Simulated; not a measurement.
## NaNF6 (built on the sites of a database entry of NaSbF6): following an unstable mode

Which phase does NaNF6 (built on the sites of a database entry of NaSbF6) fall into along its unstable mode, and how much energy does it gain?

Method: DFT PBEsol, scalar-relativistic, plane waves, PAW.

The structure was built from a prototype and need not be the compound's stable phase.

## Step 1: The starting structure

It takes space group Fm-3m (No. 225, cubic). Conventional cell: a = 7.777 Å, b = 7.777 Å, c = 7.777 Å, α = 90.00°, β = 90.00°, γ = 90.00°. Nearest to Na lie 6 F at 2.33 Å. Nearest to N lie 6 F at 1.55 Å. Nearest to F lie 1 N at 1.55 Å and 1 Na at 2.33 Å. Farther neighbours and most contacts between anions are not listed.

## Step 2: The dispersion

The cell comes from relaxations at this level that are not shown. Stability and thermal properties need the whole zone. Linear response on a 2×2×2 q mesh gives force constants as far as a supercell of that size would, and the tensors from the zone-centre run are typed in so that the long-range dipole term is interpolated apart.

input.yaml

```yaml
crystal:
  lattice:
    - [0.0, 3.8883187031, 3.8883187031]
    - [3.8883187031, 0.0, 3.8883187031]
    - [3.8883187031, 3.8883187031, 0.0]
  atoms:
    - { symbol: Na, position: [0.5, 0.5, 0.5] }
    - { symbol: "N", position: [0.0, 0.0, 0.0] }
    - { symbol: F, position: [0.8001369953, 0.1998630047, 0.1998630047] }
    - { symbol: F, position: [0.1998630047, 0.8001369953, 0.1998630047] }
    - { symbol: F, position: [0.1998630047, 0.8001369953, 0.8001369953] }
    - { symbol: F, position: [0.8001369953, 0.1998630047, 0.8001369953] }
    - { symbol: F, position: [0.1998630047, 0.1998630047, 0.8001369953] }
    - { symbol: F, position: [0.8001369953, 0.8001369953, 0.1998630047] }
kpoints:
  mp_grid: { grid: [6, 6, 6] }
hamiltonian:
  xc: pbesol
scf:
  occupations: { method: fixed }
output:
  eigenvalues: true
phonons:
  method: dfpt
  qmesh: [2, 2, 2]
  temperatures: { t_max: 1000, t_step: 50 }
  qpath:
    path:
      - [[0.0, 0.0, 0.0], [0.5, 0.0, 0.5], [0.625, 0.25, 0.625]]
      - [[0.375, 0.375, 0.75], [0.0, 0.0, 0.0], [0.5, 0.5, 0.5], [0.5, 0.25, 0.75], [0.5, 0.0, 0.5]]
    npoints: 10
  non_analytic_term:
    high_frequency_dielectric_tensor: [[1.9293, 0.0, 0.0], [0.0, 1.9293, 0.0], [0.0, 0.0, 1.9293]]
    born_effective_charges:
      - { species: Na, tensor: [[1.2919, 0.0, 0.0], [0.0, 1.2919, 0.0], [0.0, 0.0, 1.2919]] }
      - { species: "N", tensor: [[3.3514, 0.0, 0.0], [0.0, 3.3514, 0.0], [0.0, 0.0, 3.3514]] }
      - { species: F, tensor: [[-1.6037, 0.0, 0.0], [0.0, -0.359, 0.0], [0.0, 0.0, -0.359]] }
      - { species: F, tensor: [[-0.359, 0.0, 0.0], [0.0, -1.6037, 0.0], [0.0, 0.0, -0.359]] }
      - { species: F, tensor: [[-1.6037, 0.0, 0.0], [0.0, -0.359, 0.0], [0.0, 0.0, -0.359]] }
      - { species: F, tensor: [[-0.359, 0.0, 0.0], [0.0, -1.6037, 0.0], [0.0, 0.0, -0.359]] }
      - { species: F, tensor: [[-0.359, 0.0, 0.0], [0.0, -0.359, 0.0], [0.0, 0.0, -1.6037]] }
      - { species: F, tensor: [[-0.359, 0.0, 0.0], [0.0, -0.359, 0.0], [0.0, 0.0, -1.6037]] }
    source: "zone-centre run at this cell"
```

The run is started by

```
> dft run input.yaml --threads 8 --pin off --max-ram 14336MiB --backend cpu --events-out ev --progress --plain --runs-dir out
```

Numbers of over 12 decimals in the logs are rounded to 6 here.

What it wrote:

```text
Warning: phonons: the dynamical matrix that this run interpolates holds no multipole term above the dipole-dipole one, and a site of this crystal is no centre of inversion, so its interpolated transverse optical and acoustic branches and sound speeds can stay off near Gamma, and the density of states and the thermodynamics with them. What a run solves at a wave vector of phonons.qpoints, Gamma apart, where the deck admits one, is free of this, and under fd what a larger phonons.supercell samples
Engine: dft, aarch64-unknown-linux-gnu
Pseudopotentials: kind: paw
Pseudopotential: Na, paw, valence charge 9, recommended cutoff 420 eV (normal), Na.paw
Pseudopotential: N, paw, valence charge 5, recommended cutoff 420 eV (normal), N.paw
Pseudopotential: F, paw, valence charge 7, recommended cutoff 420 eV (normal), F.paw
Functional definition: PBEsol
  exchange = pbesol_x
  correlation = pbesol_c
Crystal: 8 atoms, lattice volume = 117.575 Å³
Basis set: ecut = 420 eV, 2277 PW (Γ), exchange–correlation on 80×80×80 points (8 copies of the dense FFT grid, shifted against one another)
Bands: 36, of which v1, the nominal top of the filled ones, is band 28 counted from 1 (27 counted from 0)
Symmetry: 48 space group operations
k-points: 16 of 216
Non-local potential: Na, projectors of the file, l = 0: 3, l = 1: 2, l = 2: 1
Non-local potential: N, projectors of the file, l = 0: 2, l = 1: 2, l = 2: 1
Non-local potential: F, projectors of the file, l = 0: 2, l = 1: 2, l = 2: 1
PAW form: soft (Blöchl's): semilocal exchange-correlation on the pseudo side does not see the compensation charge
PAW frozen core: Na, regenerated for the run's functional, and the local potential with it (the file was generated under x = pbe(κ = 0.804, μ = 0.219515), c = pbe(β = 0.066725))
PAW frozen core: N, regenerated for the run's functional, and the local potential with it (the file was generated under x = pbe(κ = 0.804, μ = 0.219515), c = pbe(β = 0.066725))
PAW frozen core: F, regenerated for the run's functional, and the local potential with it (the file was generated under x = pbe(κ = 0.804, μ = 0.219515), c = pbe(β = 0.066725))
PAW one-centre angular grid: Na, 110 points (default); XC on 64 Gauss nodes
PAW one-centre angular grid: N, 110 points (default); XC on 64 Gauss nodes
PAW one-centre angular grid: F, 110 points (default); XC on 64 Gauss nodes
Initial density: superposition of atomic densities (neutral atoms: chi_scale 0, normalization atom), corrected by the library's trained network
Initial wavefunctions: pseudopotential atomic-orbital guess
Functional: x = pbesol(κ = 0.804, μ = 0.123457), c = pbesol(β = 0.046)
SCF iter   1: F=—  HF=-6645.604632 eV  |F-HF|=—  |Δ(HF+E_count)|=         —  Δρ=9.05e-3  dr2=3.63e-2  ethr=1.77e-3  ⟨swp⟩=4.0  Hψ=2115  notcnv=0  defer=65
preconditioner: auto → Resta (q_TF=auto, 2.411 Å⁻¹)  ε∞=3.1  [insulator: Δε(μ)=1.841 eV  Ē_g=17.308 eV  n_scr=26 (ndim 8)  ℏωp=25.2 eV  f_vac=0.362  ε∞_Penn≈3.1]
SCF iter   2: F=—  HF=-6645.595304 eV  |F-HF|=—  |Δ(HF+E_count)|=   9.33e-3  Δρ=3.16e-3  dr2=4.33e-3  ethr=6.48e-5  ⟨swp⟩=2.8  Hψ=1147  notcnv=0  defer=91
SCF iter   3: F=—  HF=-6645.595511 eV  |F-HF|=—  |Δ(HF+E_count)|=   2.07e-4  Δρ=1.12e-3  dr2=1.48e-3  ethr=7.73e-6  ⟨swp⟩=3.0  Hψ=860  notcnv=0  defer=92
SCF iter   4: F=—  HF=-6645.595348 eV  |F-HF|=—  |Δ(HF+E_count)|=   1.64e-4  Δρ=4.71e-4  dr2=1.77e-4  ethr=2.65e-6  ⟨swp⟩=2.2  Hψ=779  notcnv=0  defer=92
SCF iter   5: F=—  HF=-6645.595428 eV  |F-HF|=—  |Δ(HF+E_count)|=   7.99e-5  Δρ=8.40e-5  dr2=1.55e-5  ethr=3.16e-7  ⟨swp⟩=2.2  Hψ=750  notcnv=0  defer=64
SCF iter   6: F=—  HF=-6645.595444 eV  |F-HF|=—  |Δ(HF+E_count)|=   1.69e-5  Δρ=2.08e-5  dr2=1.18e-6  ethr=2.77e-8  ⟨swp⟩=2.1  Hψ=664  notcnv=0  defer=64
SCF iter   7: F=—  HF=-6645.595447 eV  |F-HF|=—  |Δ(HF+E_count)|=   2.23e-6  Δρ=5.30e-6  dr2=4.10e-8  ethr=2.11e-9  ⟨swp⟩=2.2  Hψ=730  notcnv=0  defer=61
SCF iter   8: F=—  HF=-6645.595447 eV  |F-HF|=—  |Δ(HF+E_count)|=   3.95e-8  Δρ=3.38e-6  dr2=5.34e-9  ethr=7.32e-11  ⟨swp⟩=2.0  Hψ=922  notcnv=0  defer=61
SCF iter   9: F=—  HF=-6645.595447 eV  |F-HF|=—  |Δ(HF+E_count)|=  4.18e-11  Δρ=4.42e-7  dr2=1.04e-10  ethr=9.54e-12  ⟨swp⟩=2.0  Hψ=847  notcnv=0  defer=61
SCF iter  10: F=—  HF=-6645.595447 eV  |F-HF|=—  |Δ(HF+E_count)|=  3.27e-10  Δρ=1.35e-7  dr2=1.26e-11  ethr=1.00e-12  ⟨swp⟩=10.9  Hψ=3068  notcnv=0
SCF iter  11: F=-6645.595447 eV  HF=-6645.595447 eV  |F-HF|=3.64e-12  |Δ(HF+E_count)|=  1.18e-11  Δρ=3.42e-8  dr2=6.60e-13  ethr=1.00e-12  ⟨swp⟩=5.0  Hψ=2180  notcnv=0
SCF 1 converged in 11 iterations: F = -6645.595447 eV  dr2 = 6.60e-13
  greatest PAW one-centre occupation: 0.999 electrons in one spin orbital (limit 2), on the Na atom at site 0 (counted from 0), in its partial waves of l = 0
NSCF: frozen V_eff on 16 k-points
NSCF: frozen V_eff on 46 k-points
DFPT response loops at q = (0, 0, 0) (fractional): preconditioner auto → none (the input reference at scf.mixing.eps_inf says where Resta's filter doesn't serve); β = 0.50; Broyden in place of MSR1
NSCF: frozen V_eff on 224 k-points
DFPT response loops at q = (0, 0, -0.5) (fractional): mixed as the last ones told, above
NSCF: frozen V_eff on 136 k-points
DFPT response loops at q = (0, -0.5, -0.5) (fractional): mixed as the last ones told, above
SCF converged after 11 iterations
Free energy (F): -6645.595447 eV
Harris-Foulkes:  -6645.595447 eV  (|F-HF|=3.64e-12)
Internal energy: -6645.595447 eV  (E = F + TS)
E sigma→0 (E₀):  -6645.595447 eV
Fermi energy:    -1.940786 eV
--- Per-component energies (eV) ---
  E_band       = -696.487539
  E_kinetic    = 1469.489033
  E_local      = -6559.243581  (includes V_loc(G=0)·N_el)
  E_nonlocal   = 603.261616
  E_hartree    = 2480.011970
  E_xc         = -562.385828
  E_vxc        = -724.345231  (∫ρ·V_xc dr)
  E_paw        = -1531.882022  (= ΣΔE_a)
  E_vpaw       = -445.685836  (= ΣTr[D̂ρ^β])
  E_aug_tail   = 0.012567  (compensation charges beyond the density's cutoff)
  E_ewald      = -2545.196648
  E_core_change = 0.337448  (= ΣΔE_core)
  E_smearing   = -0.000000  (= −TS)
  E_closure    = 0.000000  (closes the sum)
  Σ components = -6645.595447   (vs F -6645.595447, Δ=0.00e0)
--- Band table (eV; the first three rows and the last of 16) ---
  k-point 0: bands = [... 24 lower, -2.9917, -1.9408, -1.9408, -1.9408, -0.0626, 3.6983, 3.6983, 3.6983, ... 4 higher]
  k-point 1: bands = [... 24 lower, -2.9760, -1.9739, -1.9739, -1.9596, 0.0698, 3.6039, 3.7580, 3.7580, ... 4 higher]
  k-point 2: bands = [... 24 lower, -2.9431, -2.0373, -2.0373, -1.9988, 0.3337, 3.4077, 3.8760, 3.8760, ... 4 higher]
  k-point 15: bands = [... 24 lower, -3.0694, -2.1779, -2.1149, -1.9991, 0.5453, 3.7505, 3.8463, 3.8951, ... 4 higher]
--- Phonons (Γ-DFPT): 4 representative perturbations + reference (Σ response iterations 16) ---
  ASR residual: 2.456e-4 → 0.000e0 eV/Å²; symmetrization residual: 2.911e-6 eV/Å²
  ASR residual per site (eV/Å²): 2.46e-4 6.24e-5 7.18e-5 7.18e-5 7.18e-5 7.18e-5 7.18e-5 7.18e-5
  Γ frequencies (cm⁻¹): -69.87 -69.87 -69.87 0.00 0.00 0.00 105.37 105.37 105.37 308.18 308.18 308.18 322.01 322.01 346.72 346.72 346.72 465.17 465.17 465.17 617.17 691.24 691.24 691.24
--- Phonons (arbitrary-q DFPT): 3 irreducible q on the 2×2×2 mesh ---
  q = [0.0000, 0.0000, 0.0000] (star 1, of the zone-centre solve; hermiticity 3.19e-7, symmetrization 1.02e-13): -69.87 -69.87 -69.87 0.00 0.00 0.00 105.37 105.37 105.37 308.18 308.18 308.18 322.01 322.01 346.72 346.72 346.72 465.17 465.17 465.17 617.17 691.24 691.24 691.24
  q = [0.0000, 0.0000, -0.5000] (star 4, 4 solved perturbations in 316 linear systems a pass and spin channel, the states on 112 of 216 k-point pairs; hermiticity 2.71e-7, symmetrization 1.20e-13): -69.44 -69.44 -67.47 42.05 42.05 77.74 127.46 127.46 173.79 307.56 308.68 308.68 319.96 319.96 338.00 338.00 461.29 464.39 464.39 464.80 618.05 676.25 676.25 781.42
  q = [0.0000, -0.5000, -0.5000] (star 3, 9 solved perturbations in 366 linear systems a pass and spin channel, the states on 68 of 216 k-point pairs; hermiticity 4.94e-7, symmetrization 3.32e-13): -69.64 -63.81 -63.81 -15.10 -10.09 -10.09 112.15 112.15 122.60 308.62 308.95 308.95 319.17 368.38 368.38 388.23 403.41 463.67 463.67 465.38 616.45 696.61 696.61 715.88
  sum rule: each row above includes the acoustic sum rule's correction from the zone centre's row sums; it moved no ω² by more than (1.70 cm⁻¹)²
  mesh force constants: q→R imaginary residual 2.45e-17; ASR residual 2.456e-4 → 0.000e0 eV/Å²; symmetrization residual 2.132e-14 eV/Å²
  interpolated dispersion: 63 rows × 24 modes
  density of states and harmonic sums: on the 14×14×14 q-mesh, interpolated from the force constants of a 2×2×2 supercell (with the dipole–dipole term of supplied tensors)
  largest difference from the sums on the solved wave vectors: F 4.06e-1 eV, S 5.30e-4 and C_V 1.23e-4 eV/K
  zero-point energy: 0.457766 eV/cell   skipped modes (ω ≤ 0): 331, of them read as no rigid motion or as one in doubt: 328 (3.069e0 modes/cell left out, lowest -69.87 cm⁻¹)   left out of the sums: 1.28e-1 of the cell's modes: C_V's classical limit lies that fraction below 3 k_B per atom; for a crystal, a wire or a layer, F and S can be off by more, and a phonons.interpolated_qmesh denser along its periods is the remedy for the sampling
```

Wall time 60 s (8 threads of Arm Neoverse V2, shared host); peak memory 1.4 GiB.

In the SCF lines HF is the Harris–Foulkes energy and dr2 the Hartree energy of the density residual, in eV; the loop may stop once dr2 is under the threshold and the program's other checks hold. Hψ counts applications of the Hamiltonian.

Numbers from this step:

- gap on the k-mesh: 1.878 eV
- volume per atom: 14.70 Å³
- sum-rule residual before enforcement: 2.46e-4 eV/Å²
- lowest frequency on the path: -69.87 cm⁻¹
- point group: m-3m
- highest frequency on the path or at a solved wavevector: 783.5 cm⁻¹
- highest optical mode at the zone centre (no LO-TO term): 691.2 cm⁻¹
- lowest optical zone-centre mode: -69.87 cm⁻¹
- lowest mode on the q mesh (acoustic modes at Γ apart): -69.87 cm⁻¹

Frequencies (cm⁻¹) solved at each irreducible wavevector; negative means imaginary. Frequencies by wavevector, by row:

| q in reciprocal lattice units | star | mode 1 | mode 2 | mode 3 | mode 4 | mode 22 | mode 23 | mode 24 |
| --- | --- | --- | --- | --- | --- | --- | --- | --- |
| 0 0 0 | 1 | -69.9 | -69.9 | -69.9 | 0 | 691.2 | 691.2 | 691.2 |
| 0 0 -0.5 | 4 | -69.4 | -69.4 | -67.5 | 42 | 676.2 | 676.2 | 781.4 |
| 0 -0.5 -0.5 | 3 | -69.6 | -63.8 | -63.8 | -15.1 | 696.6 | 696.6 | 715.9 |

Interpolated from a 2×2×2 q mesh, with the LO-TO term (at Γ the limit along the path; where Γ stands inside the path, tables give the limit on arrival). Phonon branches along the path, in cm⁻¹:

| point | branch 1 | branch 2 | branch 3 | branch 4 | branch 21 | branch 22 | branch 23 | branch 24 |
| --- | --- | --- | --- | --- | --- | --- | --- | --- |
| Γ | -70 | -70 | -70 | 0 | 617 | 691 | 691 | 784 |
| halfway | -70 | -68 | -68 | 5 | 617 | 695 | 695 | 751 |
| X | -70 | -64 | -64 | -15 | 616 | 697 | 697 | 716 |
| halfway | -70 | -64 | -64 | -12 | 616 | 694 | 702 | 714 |
| U | -69 | -66 | -65 | 2 | 617 | 686 | 709 | 716 |
| jump to K | -69 | -66 | -65 | 2 | 617 | 686 | 709 | 716 |
| halfway | -69 | -69 | -68 | 9 | 618 | 677 | 697 | 768 |
| Γ | -70 | -70 | -70 | 0 | 617 | 691 | 691 | 784 |
| halfway | -70 | -70 | -69 | 33 | 618 | 684 | 684 | 782 |
| L | -69 | -69 | -68 | 42 | 618 | 676 | 676 | 781 |
| halfway | -69 | -68 | -66 | 44 | 617 | 681 | 691 | 750 |
| W | -68 | -68 | -64 | 4 | 617 | 700 | 705 | 705 |
| halfway | -69 | -65 | -64 | -10 | 617 | 698 | 699 | 712 |
| X | -70 | -64 | -64 | -15 | 616 | 697 | 697 | 716 |

Symmetry leaves 3 wavevectors to solve. The lowest mode among them, the acoustic zeros apart, lies at Γ and is imaginary, 69.9i cm⁻¹, so the energy falls along it.

## Step 3: The mode frozen in, largest atomic shift 0 Å

The mode followed lies at Γ with frequency 69.9i cm⁻¹ and is 3-fold degenerate, the softest among the wavevectors solved. At small amplitude the distorted cell has space group no. 12 by a symmetry search on the positions. The undistorted cell that holds it gives the zero of energy on the same k mesh.

input.yaml, the sections that differ from step 2:

```yaml
scf:
  occupations: { method: gaussian, width: 0.02 }
output:
  forces: true
  stress: true
  eigenvalues: true
# crystal, kpoints, hamiltonian: as in step 2
# phonons: removed
```

What it wrote:

```text
[...]
Crystal: 8 atoms, lattice volume = 117.575 Å³
Basis set: ecut = 420 eV, 2277 PW (Γ), exchange–correlation on 80×80×80 points (8 copies of the dense FFT grid, shifted against one another)
Bands: 36, of which v1, the nominal top of the filled ones, is band 28 counted from 1 (27 counted from 0)
Symmetry: 48 space group operations
[...]
k-points: 16 of 216
[...]
k-point 0: bands = [... 24 lower, -2.9917, -1.9407, -1.9407, -1.9407, -0.0626, 3.6984, 3.6984, 3.6984, ... 1 higher]
  k-point 1: bands = [... 24 lower, -2.9760, -1.9739, -1.9739, -1.9596, 0.0699, 3.6039, 3.7581, 3.7581, ... 1 higher]
  k-point 2: bands = [... 24 lower, -2.9430, -2.0373, -2.0373, -1.9988, 0.3338, 3.4077, 3.8761, 3.8761, ... 1 higher]
  k-point 15: bands = [... 24 lower, -3.0694, -2.1779, -2.1149, -1.9991, 0.5454, 3.7506, 3.8463, 3.8951, ... 1 higher]
[key lines of the parts left out:]
SCF converged after 7 iterations
Free energy (F): -6645.595447 eV
Fermi energy:    -1.001548 eV
P = ⅓ Tr σ = 0.0066 GPa (0.066 kbar)
```

Run time: 0.65 s. Hardware: 8 threads; peak memory 0.49 GiB; 3.8 s of CPU time.

This step gave:

```yaml
pressure: 0.006614 GPa
energy_from_the_undistorted_cell: 0 meV/atom
```

At this level the gap is 1.88 eV on the k-mesh of the self-consistent run, which can miss the band edges.

## Step 4: The mode frozen in, largest atomic shift 0.32 Å

The atoms are moved along the unstable eigenvector, the largest shift by 0.32 Å, with the cell fixed.

input.yaml, the sections that differ from step 3:

```yaml
crystal:
  lattice:
    - [0.0, 3.8883187031, 3.8883187031]
    - [3.8883187031, 0.0, 3.8883187031]
    - [3.8883187031, 3.8883187031, 0.0]
  atoms:
    - { symbol: Na, position: [0.5, 0.5, 0.5] }
    - { symbol: "N", position: [0.0, 0.0, 0.0] }
    - { symbol: F, position: [0.8001369953, 0.2580563235, 0.1416696859] }
    - { symbol: F, position: [0.1707663453, 0.8292336547, 0.2289596641] }
    - { symbol: F, position: [0.1998630047, 0.7419436765, 0.8583303141] }
    - { symbol: F, position: [0.8292336547, 0.1707663453, 0.7710403359] }
    - { symbol: F, position: [0.2289596641, 0.1707663453, 0.7710403359] }
    - { symbol: F, position: [0.7710403359, 0.8292336547, 0.2289596641] }
# kpoints, hamiltonian, scf, output: as in step 3
```

What it wrote:

```text
[...]
Crystal: 8 atoms, lattice volume = 117.575 Å³
Basis set: ecut = 420 eV, 2277 PW (Γ), exchange–correlation on 80×80×80 points (8 copies of the dense FFT grid, shifted against one another)
Bands: 36, of which v1, the nominal top of the filled ones, is band 28 counted from 1 (27 counted from 0)
Symmetry: 4 space group operations
[...]
k-points: 68 of 216
[...]
k-point 0: bands = [... 24 lower, -2.9245, -2.1033, -2.0485, -2.0224, -0.3383, 3.2305, 3.4174, 3.4847, ... 1 higher]
  k-point 1: bands = [... 24 lower, -2.9236, -2.1141, -2.0579, -2.0445, -0.2261, 3.2061, 3.4672, 3.4678, ... 1 higher]
  k-point 2: bands = [... 24 lower, -2.9031, -2.1386, -2.0899, -2.0769, -0.0073, 3.0925, 3.4998, 3.5663, ... 1 higher]
  k-point 67: bands = [... 24 lower, -3.0146, -2.2188, -2.1285, -2.1227, 0.1645, 3.2076, 3.5046, 3.6704, ... 1 higher]
[key lines of the parts left out:]
SCF converged after 8 iterations
Free energy (F): -6645.618183 eV
Fermi energy:    -1.180077 eV
P = ⅓ Tr σ = -2.1774 GPa (-21.774 kbar)
```

It took 2 s on 8 threads; peak memory 0.62 GiB.

This step gave:

```yaml
pressure: -2.177 GPa
gap_on_the_k_mesh: 1.684 eV
energy_from_the_undistorted_cell: -2.842 meV/atom
```

The energy, extrapolated to zero smearing, is -2.84 meV/atom against the undistorted cell.

The run ends at a pressure of -2.18 GPa, with forces up to 0.53 eV/Å.

## Step 5: Energy along the mode, all amplitudes (two of the runs are shown above)

An imaginary frequency means negative curvature, so the energy should fall and then rise again as anharmonic terms take over.

Numbers from this step:

- depth at the lowest point sampled: 2.842 meV/atom
- largest atomic shift at that point: 0.32 Å

Table of energy from the parent by largest atomic shift:

| largest atomic shift (Å) | energy from the parent (meV/atom) |
| --- | --- |
| 0.000 | 0 |
| 0.040 | -0.135 |
| 0.080 | -0.52 |
| 0.140 | -1.44 |
| 0.220 | -2.75 |
| 0.320 | -2.84 |
| 0.450 | 4.19 |

Displacement at unit largest shift by atom:

| atom | x (Å) | y (Å) | z (Å) | size |
| --- | --- | --- | --- | --- |
| Na1 | 0.000 | 0.000 | 0.000 | 0.000 |
| N2 | 0.000 | 0.000 | 0.000 | 0.000 |
| F3 | 0.000 | -0.707 | 0.707 | 1.000 |
| F4 | 0.707 | 0.000 | 0.000 | 0.707 |
| F5 | 0.000 | 0.707 | -0.707 | 1.000 |
| F6 | -0.707 | 0.000 | 0.000 | 0.707 |
| F7 | -0.707 | 0.000 | 0.000 | 0.707 |
| F8 | 0.707 | 0.000 | 0.000 | 0.707 |

The lowest of the steps tried is at 0.32 Å, 2.84 meV/atom below the parent; the bottom of the well need not coincide with a step.

(Continued in part 2 of 3.)

[Logs are printed without paths, hosts, clocks, repeated set-up lines and the standing remarks that a program may print on its own settings, such as how far it seeks lower states.]

[Hosts, paths, dates, database ids (printed as entryN), source tags and the programs' standing remarks are cut or masked in the printed files.]
